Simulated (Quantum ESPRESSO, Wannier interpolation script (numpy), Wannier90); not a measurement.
# 1T TaSSe monolayer: spin Hall conductivity from Wannier functions, part 3 of 3

How well does 1T TaSSe monolayer turn a charge current into a spin current?

Quantum ESPRESSO and Wannier90; PBE, plane waves, spinors with spin–orbit coupling; Wannier interpolation.

So far. Step 3 (Relaxation): Over 8 geometries the lattice constant goes from 3.462 to 3.443 Å and the thickness between the outer atoms from 3.15 to 3.18 Å; the total force ends at 0.0077 eV/Å. Step 4 (SCF on spinors): The run, held to time reversal, converged; its Fermi energy lies at 1.19 eV on this program's zero.

**10. Sums over the zone**

Level of this step: Wannier interpolation of PBE plane-wave DFT on spinors with spin-orbit coupling, PseudoDojo norm-conserving fully relativistic potentials; rigid bands, intrinsic parts (Wannier interpolation script (numpy)).

Now the model is summed over the zone. Several meshes show the convergence; the finer ones use the symmetry of the state to skip equivalent points.

A script takes Wannier90's subspace and gauge as they are, with no iterations of its own, and reads the exact spin matrices. Pairs of states closer than 0.02 eV are damped in the spin and orbital sums (the key broadening serves the optics alone). Meshes are rounded to multiples of the Wannier mesh, and the results are averaged over the point group, which imposes its zeros and equalities. The cell holds 16.2 Å along the normal, vacuum included. Logs give S/cm of that cell; tables and results give the sheet's conductance, and components with a current or field along the normal have no meaning.

Contents of berry.in:

```
seed = w
model = wannier90
reduce_mesh = true
fermi_energy = 1.19208
temperature = 100
threads = 4
electrons = 17
meshes = 55 55 1  115 115 1  175 175 1
outer_window = -13.65 21.74
frozen_window = -13.65 4.19
broadening = 0.2
plane = -0.5 -0.5 -0.0  1 0 0  0 1 0
plane_points = 61
node_window = 0.2
node_mesh = 14
```

Run with:

```console
> python berry.py berry.in
```

The log of the run:

```text
Wannier interpolation of Berry-phase quantities

 bands 94, functions 28, k-points 25 (5 5 1), neighbours 8
 states in the outer window: 76 to 92; frozen: 22 to 22
 subspace: Omega_I = 32.5493 A^2 [...]; least singular value of the projections 2.22e-01; [...]; share on the trial orbitals 0.9190
 total spread 38.2249 A^2
   n      centre (A)                     spread (A^2)
   1   -0.0631   -0.0360    7.3215     1.7165
   2   -0.0631   -0.0360    7.3215     1.7165
   3   -0.3174   -0.0057    8.1576     1.6725
   4   -0.3174   -0.0057    8.1576     1.6725
   5    0.3343   -0.1309    8.0476     1.6827
   6    0.3343   -0.1309    8.0476     1.6827
[...]
sums are averaged over 12 operations of the point group (6 with time reversal)
 Fermi level of the model for 17 electrons at 100 K: 1.1883 eV (-4 meV from the typed one)
 model ready after 1 s

 anomalous Hall conductivity at the Fermi level (S/cm)
   mesh            T = 0: yz          zx          xy    |  T: yz          zx          xy       seconds   points summed
   55   55    1          0.0         0.0         0.0  |         0.0         0.0         0.0       1.2      3025
  115  115    1          0.0         0.0         0.0  |         0.0         0.0         0.0       0.6      1400
  175  175    1          0.0         0.0         0.0  |         0.0         0.0         0.0       1.2      3000
 mesh 55 55 1: spin Hall z:xy x:yz y:zx     -33.3       3.3      -8.3; orbital      13.0      61.9     -61.4; Nernst   0.000   0.000   0.000
 mesh 115 115 1: spin Hall z:xy x:yz y:zx     -29.5       3.0      -8.1; orbital      10.6      61.9     -62.9; Nernst   0.000   0.000   0.000
 mesh 175 175 1: spin Hall z:xy x:yz y:zx     -27.3       3.2      -8.1; orbital      11.5      61.9     -65.1; Nernst   0.000   0.000   0.000
 largest part removed by the averaging on the shifted mesh 55 55 1 (noise of model and mesh): ahc 0, shc 17, ohc 6

 at the Fermi level, T = 100 K: states below 17.000, density of states 1.587 /eV a cell
[...]
plasma energies xx yy zz (eV):    3.156    3.156    0.000
[...]
spin Hall conductivity ((hbar/e) S/cm); rows current, columns field
   x       182.1        0.0        0.0
             0.0     -182.1        3.2
             0.0        8.1        0.0
   y         0.0     -182.1       -3.2
          -182.1        0.0        0.0
            -8.1        0.0        0.0
   z         0.0      -27.3        0.0
            27.3        0.0        0.0
             0.0        0.0        0.0
 orbital (atom-centred) Hall conductivity ((hbar/e) S/cm); rows current, columns field
   x      -183.1        0.0        0.0
             0.0      183.1       61.9
             0.0       65.1        0.0
   y         0.0      183.1      -61.9
           183.1        0.0        0.0
           -65.1        0.0        0.0
   z         0.0       11.5        0.0
           -11.5        0.0        0.0
             0.0        0.0        0.0
 Berry curvature dipole D_ab:   0.0000   0.0051   0.0000  -0.0051   0.0000   0.0000   0.0000   0.0000   0.0000

[...]
curvature map on 61 x 61 points: largest |Omega| x y z (A^2)        2.0        1.9       14.9

 touching points of neighbouring bands within 0.2 eV: 2 found (0 s; the search isn't exhaustive)
    k (fractional)              lower band  E-EF (eV)  Chern number
   0.0000   0.0000   0.0000       19       0.142 line or unresolved
   0.0000   0.0000   0.0000       17       0.009 line or unresolved

 done after 6 s
```

The job ended after 6.7 s (4 threads of Arm Neoverse V1, shared host; peak memory 0.19 GiB; 16 s of CPU time).

The model follows the run's bands within 1.5 eV of the Fermi energy to 14 meV r.m.s. and 38 meV at worst, inside the 50 and 400 meV that were set as limits.

On the meshes from coarse to fine the spin Hall component z:xy at 100 K reads -0.140, -0.124 and -0.115 (hbar/e) e²/h. The value is small, and the last step changes it by about 0.009.

T = 100 K, mesh [175, 175, 1]. Table of spin Hall conductivity, z:xy by shift of the Fermi energy, zero at the neutral filling:

```
shift of the Fermi energy (eV)  spin Hall conductivity, z:xy ((hbar/e) e²/h)
                         -1.50                                         0.431
                         -1.40                                          0.43
                         -1.35                                         0.427
                         -1.25                                         0.427
                         -1.20                                         0.425
                         -1.10                                         0.414
                         -1.00                                         0.483
                         -0.95                                         0.635
                         -0.85                                         0.771
                         -0.75                                         0.809
                         -0.70                                         0.802
                         -0.60                                          0.71
                         -0.55                                         0.686
                         -0.45                                         0.563
                         -0.35                                         0.403
                         -0.30                                         0.362
                         -0.20                                         0.317
                         -0.10                                         0.142
                         -0.05                                         0.021
                          0.00                                        -0.115
                          0.05                                        -0.369
                          0.10                                        -0.535
                          0.20                                        -0.292
                          0.30                                         0.054
                          0.35                                         0.039
                          0.45                                         0.005
                          0.55                                        -0.181
                          0.60                                        -0.278
                          0.70                                          -0.4
                          0.75                                        -0.534
                          0.85                                        -0.932
                          0.95                                         -1.32
                          1.00                                         -1.46
                          1.10                                         -1.58
                          1.20                                         -1.30
                          1.25                                        -0.815
                          1.35                                        -0.557
                          1.40                                        -0.697
                          1.50                                        -0.659
```

Sign(Ω) log10(1 + |Ω|/Å²), Ω along z of the filled states over k along [1.0, 0.0, 0.0] and k along [0.0, 1.0, 0.0].

Ten even steps from '0' (-0.57) to '9' (0.57), each cell a mean:
```
544445555653444555543444456555
554433466651345555553344434555
655543127751345556663344443366
566554323882245566653344444434
447765430385034567843444444444
433777543188414568943344444444
332228875248853579722333333334
333211235648984573111234455453
678977310004897100115898765556
556667863000278200039876655555
555555556521148611266655555555
444444443337883158874344444444
444443321069997127999631233344
344432101488998201599986220123
645445567888624510153467887666
566666666772024641157421177766
555555556650134585118654222665
555555555651234569416965432255
565555556643334457711676544334
336655556633344456842278654443
444565556644444456843335665544
444345555654444555643444455554
```
Columns: k along [1.0, 0.0, 0.0] from -0.5 to 0.5; rows upwards: k along [0.0, 1.0, 0.0] from -0.5 to 0.5.

**11. Results**

| Quantity | Value |
| --- | --- |
| spin Hall conductivity z:xy (spin:current,field) at 100 K | -0.115 (hbar/e) e²/h |
| Wannier functions | 28, miss along the path 14 meV r.m.s. near the Fermi energy |

What this shows: The spin Hall conductivity z:xy is -0.115 (hbar/e) e²/h. The largest component of the tensor is another one, x:xx with 0.764 on the last mesh and 0.738 on the one before. The curvature on the map reaches about 15 Å². Only the intrinsic part is computed; wherever there are carriers, scattering adds side-jump and skew parts of either sign.

[Logs and program files are shortened in this print: banners, set-up blocks, solver, clock and traceback lines can be left out without a mark of their own.]

[Logs are printed without paths, hosts, clocks, repeated set-up lines and the standing remarks that a program may print on its own settings, such as how far it seeks lower states.]

[Hosts, paths, dates, database ids (printed as entryN), source tags and the programs' standing remarks are cut or masked in the printed files.]

[Where a cell is said to come from a database of computed structures, the database is the Materials Project.]

[Lattice constants of own cells that a recipe calls measured were typed without a cited source.]

[This study's Quantum ESPRESSO runs used version 7.5.]
